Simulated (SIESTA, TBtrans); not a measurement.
# 19 atomic layers of Si(001) between CoSi2(001) leads (relaxed at zero bias, lead layers held): electron transport, part 3 of 3

Which level of theory is enough for the transmission of 19 atomic layers of Si(001) between CoSi2(001) leads (relaxed at zero bias, lead layers held)? The current runs along the third cell vector; the first and last atoms are layers of the leads.

SIESTA 5.4.2 and TBtrans 5.4.2; PBE, numerical atomic orbitals (DZP), PseudoDojo norm-conserving files converted to PSML; other levels are named step by step (the session's first sound run).

So far, conductance (G₀): step 5 (T(E) at 0 V, case PBE, DZP, periodic) 4.8e-4. Also open channels of the lead: step 5 1.30.

### Step 6. Self-consistent junction, 0 V, case basis SZP

This step: PBE, numerical atomic orbitals (SZP), PseudoDojo norm-conserving files converted to PSML; periodic run of the junction (SIESTA 5.4.2).

Changed here: basis SZP. A smaller basis is cheaper as a rule and a larger one more complete; the conductance shows what that is worth. The electrode was run again at this level first.

Contents of DEV.fdf:

```
SystemLabel DEV
NumberOfAtoms 57
NumberOfSpecies 2
%block ChemicalSpeciesLabel
  1 27 Co
  2 14 Si
%endblock ChemicalSpeciesLabel
LatticeConstant 1.0 Ang
%block LatticeVectors
  3.818377 0.000000 0.000000
  0.000000 3.818377 0.000000
  0.000000 0.000000 60.198500
%endblock LatticeVectors
AtomicCoordinatesFormat Ang
%block AtomicCoordinatesAndAtomicSpecies
  0.000000 0.000000 0.675000 1
  1.909188 0.000000 2.025000 2
  0.000000 1.909188 2.025000 2
  1.909188 1.909188 3.375000 1
  1.909188 0.000000 4.725000 2
  0.000000 1.909188 4.725000 2
  0.000000 0.000000 6.075000 1
  1.909188 0.000000 7.425000 2
  0.000000 1.909188 7.425000 2
  1.909188 1.909188 8.775000 1
  1.909188 0.000000 10.125000 2
  0.000000 1.909188 10.125000 2
  0.000043 0.000040 11.465716 1
  1.909208 0.000013 12.762806 2
  0.000010 1.909205 12.787479 2
  1.909204 1.909206 14.169964 1
  1.909204 0.000015 15.332361 2
  0.000013 1.909183 15.548463 2
  0.000004 -0.000019 17.059104 2
  1.909190 -0.000002 18.497196 2
  1.909189 1.909188 19.861544 2
  0.000001 1.909188 21.215971 2
  -0.000002 -0.000000 22.576606 2
  1.909186 0.000000 23.938925 2
  1.909186 1.909189 25.305909 2
  -0.000003 1.909194 26.678653 2
  -0.000004 0.000001 28.053801 2
  1.909181 0.000002 29.431477 2
  1.909185 1.909191 30.809341 2
  -0.000002 1.909190 32.185273 2
  -0.000001 0.000001 33.559537 2
  1.909189 0.000001 34.928525 2
  1.909188 1.909190 36.291746 2
  -0.000000 1.909188 37.650867 2
  0.000000 -0.000000 39.003804 2
  1.909189 0.000006 40.366170 2
  1.909192 1.909194 41.803018 2
  1.909198 0.000006 43.516015 2
  0.000006 1.909192 43.302862 2
  0.000013 0.000003 44.674813 1
  1.909203 0.000017 46.083587 2
  0.000018 1.909194 46.057112 2
  1.909198 1.909201 47.385152 1
  1.909196 0.000018 48.744287 2
  0.000013 1.909178 48.735397 2
  0.000000 0.000000 50.073500 1
  1.909188 0.000000 51.423500 2
  0.000000 1.909188 51.423500 2
  1.909188 1.909188 52.773500 1
  1.909188 0.000000 54.123500 2
  0.000000 1.909188 54.123500 2
  0.000000 0.000000 55.473500 1
  1.909188 0.000000 56.823500 2
  0.000000 1.909188 56.823500 2
  1.909188 1.909188 58.173500 1
  1.909188 0.000000 59.523500 2
  0.000000 1.909188 59.523500 2
%endblock AtomicCoordinatesAndAtomicSpecies
XC.Functional GGA
XC.Authors PBE
PAO.BasisSize SZP
PAO.EnergyShift 0.01 Ry
PAO.SplitNorm 0.15
Mesh.Cutoff 300 Ry
ElectronicTemperature 300 K
Spin non-polarized
MaxSCFIterations 200
SCF.MustConverge true
SCF.DM.Tolerance 0.0001
SCF.H.Tolerance 0.001 eV
SCF.Mixer.Method Pulay
SCF.Mixer.Weight 0.05
SCF.Mixer.History 10
WriteMullikenPop 1
%block kgrid.MonkhorstPack
  6 0 0 0.0
  0 6 0 0.0
  0 0 2 0.0
%endblock kgrid.MonkhorstPack
%block TS.Elecs
  Left
  Right
%endblock TS.Elecs
%block TS.Elec.Left
  HS ELEC.TSHS
  DM-init bulk
  chemical-potential Left
  semi-inf-direction -A3
  electrode-position 1
  bulk true
  Eta 0.0001 eV
  Out-of-core true
  tbt.Out-of-core false
%endblock TS.Elec.Left
%block TS.Elec.Right
  HS ELEC.TSHS
  DM-init bulk
  chemical-potential Right
  semi-inf-direction +A3
  electrode-position end -1
  bulk true
  Eta 0.0001 eV
  Out-of-core true
  tbt.Out-of-core false
%endblock TS.Elec.Right
%block TS.ChemPots
  Left
  Right
%endblock TS.ChemPots
%block TS.ChemPot.Left
  mu V/2
  contour.eq
    begin
      C-Left
      T-Left
    end
%endblock TS.ChemPot.Left
%block TS.Contour.C-Left
  part circle
  from -120.0 eV + V/2 to -10 kT + V/2
  points 40
  method g-legendre
%endblock TS.Contour.C-Left
%block TS.Contour.T-Left
  part tail
  from prev to inf
  points 10
  method g-fermi
%endblock TS.Contour.T-Left
%block TS.ChemPot.Right
  mu -V/2
  contour.eq
    begin
      C-Right
      T-Right
    end
%endblock TS.ChemPot.Right
%block TS.Contour.C-Right
  part circle
  from -120.0 eV - V/2 to -10 kT - V/2
  points 40
  method g-legendre
%endblock TS.Contour.C-Right
%block TS.Contour.T-Right
  part tail
  from prev to inf
  points 10
  method g-fermi
%endblock TS.Contour.T-Right
TS.Elecs.Neglect.Principal true
TS.Contours.Eq.Pole 2.5 eV
%block TS.Contours.nEq
  neq
%endblock TS.Contours.nEq
%block TS.Contour.nEq.neq
  part line
  from -|V|/2 - 5 kT to |V|/2 + 5 kT
  delta 0.02 eV
  method mid-rule
%endblock TS.Contour.nEq.neq
SaveElectrostaticPotential true
DM.UseSaveDM true
SolutionMethod diagon
TS.HS.Save true
```

Run with:

```console
OMP_NUM_THREADS=1 mpirun -n 4 siesta DEV.fdf > szp.scf0.out
```

Log:

```text
[...]
initatomlists: Number of atoms, orbitals, and projectors:     57   561  1026
siesta: k-grid: Number of k-points = 46
Attempting to read DM from file... Failed...
InitMesh: MESH = 40 x 40 x 640 = 1024000
[...]
iscf     Eharris(eV)        E_KS(eV)     FreeEng(eV)     dDmax    Ef(eV) dHmax(eV)
[...]
scf:   30   -55131.758851   -55131.758848   -55131.790949  0.000016 -4.492911  0.001569
   scf:   31   -55131.758851   -55131.758850   -55131.790949  0.000009 -4.492916  0.001080
   scf:   32   -55131.758852   -55131.758851   -55131.790949  0.000009 -4.492929  0.001073
   scf:   33   -55131.758853   -55131.758852   -55131.790950  0.000018 -4.492962  0.000652
[...]
SCF Convergence by DM+H criterion
max |DM_out - DM_in|         :     0.0000180899
max |H_out - H_in|      (eV) :     0.0006517553
SCF cycle converged after 33 iterations
siesta:         Total =  -55131.758852
siesta:         Fermi =      -4.492962
Job completed
```

Wall time 9.4 min (4 MPI ranks of Arm Neoverse V1, shared host); peak memory 1.4 GiB.

This step gave:

- free energy: -55131.7910 eV
- Fermi energy: -4.493 eV
- orbitals: 561
- lead step: -0.01623 eV

Counted from each run's Fermi level, the end layer's on-site energies lie 0.016 eV from those of the bulk electrode, a small step on average. The largest force on an atom between the electrode layers is 0.78 eV/Å.

### Step 7. Transmission at zero bias, case basis SZP

This step: PBE, numerical atomic orbitals (SZP), PseudoDojo norm-conserving files converted to PSML; Hamiltonian of the periodic cell between leads' self-energies (TBtrans 5.4.2).

Contents of TBT.fdf:

```
TS.Voltage 0 eV
TBT.HS DEV.TSHS
%block TBT.k
  8 0 0 0.0
  0 8 0 0.0
  0 0 1 0.0
%endblock TBT.k
%block TBT.Contour.line
  from -1.02 eV to 1.02 eV
  delta 0.04 eV
  method mid-rule
%endblock TBT.Contour.line
TBT.T.Bulk true
TBT.DOS.Gf true
TBT.T.Eig 3
TBT.Elecs.Eta 0.0001 eV
%include DEV.fdf
```

Run with:

```console
OMP_NUM_THREADS=1 mpirun -n 4 tbtrans TBT.fdf > szp.tbt0.out
```

Log:

```text
[set-up: chosen lines alone; mixer, timer, moment and ruler lines and repeats of a warning are left out throughout]
                           *  WELCOME TO TBtrans  *
reinit: Reading from file TBT.fdf
reinit: System Label: DEV
tbt: Number of transport k-points = 34
tbt: Electronic temperature (reference)             =  300.0000 K
tbt: No applied bias
tbt:           >> Electrodes <<
tbt: >> Left
tbt:   Chemical shift                               =    0.000000 eV
tbt:   Electronic temperature                       =  300.000000 K
[...]
tbt:   Electronic temperature                       =  300.000000 K
tbt:   Electrode self-energy imaginary Eta          =  0.1000E-03 eV
ts:              >> TBtrans contour <<
 Left principal cell is perfect!
 Right principal cell is perfect!
Region (33): [A]-device
  [ 13 -- 45 ]
  [ 1 -- 12 ]
  [ 13 -- 19 ]
  [ 46 -- 57 ]
  [ 38 -- 45 ]
Region (6): [TRI] device region
tbt: [memory] sum of electrode and sparse: 20.555 MB
tbt: Estimated file size of DEV.TBT.nc: 3.759 MB
[...]
Currents (ensure entire Fermi function window):
Left -> Right, V [V] / I [A]:  0.00000     V /  0.00000     A
Left -> Right, V [V] / P [W]:  0.00000     V /  0.00000     W
```

Wall time 72 s (4 MPI ranks); peak memory 0.26 GiB.

Numbers from this step:

```
transmission at the Fermi level : 2.38e-4
conductance                     : 2.51e-4 G₀
conductance per area            : 1.33e11 S/m²
```

One spin. The transmission by energy, zero at the Fermi level:

energy (eV), log10 transmission and a bar from the least value:
```
   -1.000       -0.8 #############################
   -0.960       -0.6 ##############################
   -0.920       -0.7 ##############################
   -0.800       -1.0 ###########################
   -0.720       -1.1 ##########################
   -0.600       -1.1 #########################
   -0.560       -1.1 ##########################
   -0.520       -1.2 ########################
   -0.440       -1.9 #################
   -0.320       -2.8 #########
   -0.240       -3.1 #####
   -0.160       -3.4 ##
   -0.040       -3.6 
    0.000       -3.6 
    0.040       -3.6 
    0.160       -3.4 ###
    0.240       -3.3 ###
    0.320       -3.6 
    0.440       -2.6 ##########
    0.520       -2.9 #######
    0.600       -3.0 ######
    0.720       -2.2 ##############
    0.800       -1.8 ##################
    0.920       -3.5 #
    1.000       -2.4 #############
```

The conductance is 2.5e-4 G0, 0.53 times that of the case PBE, DZP, periodic. The largest eigenchannels at the Fermi level pass 1.7e-4, 4.4e-5 and 2.8e-5 (means over the transverse mesh). Per area that is a resistance of 7.49 Ω µm².

### Step 8. The ladder of levels

This step: transmission of one junction over levels of basis, functional and code, with cost (SIESTA post-processed).

The levels are set side by side. They share one geometry, unless a row names other leads, so they differ by the settings that each row names.

Times from shared hosts. Ladder, by row:

```csv
level,program,"T at E_F, sum over listed spins",conductance (G0),r.m.s. of T(E) from the first row,"core-minutes, all zero-bias steps"
"PBE, DZP, periodic",TBtrans,5.41e-4,4.77e-4,0,87.48
basis SZP,TBtrans,2.38e-4,2.51e-4,0.0303,43.63
```

1e-10 stands for smaller values and for energies where a level's lead has no channel. Transmission against energy, zero at the Fermi level:

```
energy (eV)  PBE, DZP, periodic  basis SZP
     -1.000               0.256      0.166
     -0.960               0.269      0.226
     -0.920               0.252      0.206
     -0.800               0.193      0.102
     -0.720              0.0980     0.0836
     -0.600              0.0691     0.0740
     -0.520              0.0891     0.0590
     -0.440              0.0403     0.0123
     -0.320             0.00448    0.00169
     -0.240             0.00161     7.1e-4
     -0.160              7.7e-4     3.8e-4
     -0.040              4.1e-4     2.4e-4
      0.000              5.4e-4     2.4e-4
      0.040              4.2e-4     2.5e-4
      0.160              7.5e-4     4.3e-4
      0.240              8.1e-4     4.8e-4
      0.320              4.0e-4     2.4e-4
      0.440              9.5e-4    0.00254
      0.520              5.3e-4    0.00125
      0.600              1.5e-4    0.00101
      0.720              0.0170    0.00613
      0.800              6.4e-4     0.0153
      0.920              4.1e-4     3.2e-4
      1.000             0.00475    0.00442
```

### Step 9. Results

```
conductance, PBE, DZP, periodic                                                      : 4.8e-4 G₀
conductance, basis SZP                                                               : 2.5e-4 G₀
largest force component left on a free atom in the relaxation shown, at its settings : 0.0973 eV/Å
```

What this shows: The conductance is 4.8e-4 G0 by PBE, DZP, periodic and spans 2.5e-4 (basis SZP) to 4.8e-4 G0 (PBE, DZP, periodic) over the 2 levels of the ladder counted here; side tests aren't counted. So the choice matters moderately. In the case PBE, DZP, periodic the junction passes 0.037 % of what the lead's channels allow, which is tunnelling. Among rungs that give a conductance the cost spans 44 to 87 core-minutes on shared hosts, where costs within about 30 % count as alike and the number of cycles enters too; no other level comes within 10 % of the conductance by PBE, DZP, periodic. In the case PBE, DZP, periodic T(E) doesn't run one way near the Fermi level; it lies from 4.1e-4 to 5.4e-4 within 0.08 eV. The transverse mesh and the energy step were not refined, so the conductance is not shown to be converged. The barrier is strained to the lead's lattice, with one termination and registry; semilocal functionals give it too small a gap. Of the session's 8 records, 1 is not shown: repeated electrode runs and relaxations, cycles of the same form as earlier ones, some side tests of settings, or summaries that rest on unsound runs.

[Logs are printed without paths, hosts, clocks, repeated set-up lines and the standing remarks that a program may print on its own settings, such as how far it seeks lower states.]

[Hosts, paths, dates, database ids (printed as entryN), source tags and the programs' standing remarks are cut or masked in the printed files.]

[The hand estimate by Mott's formula is printed only where it lies within 25 % of the full integral.]
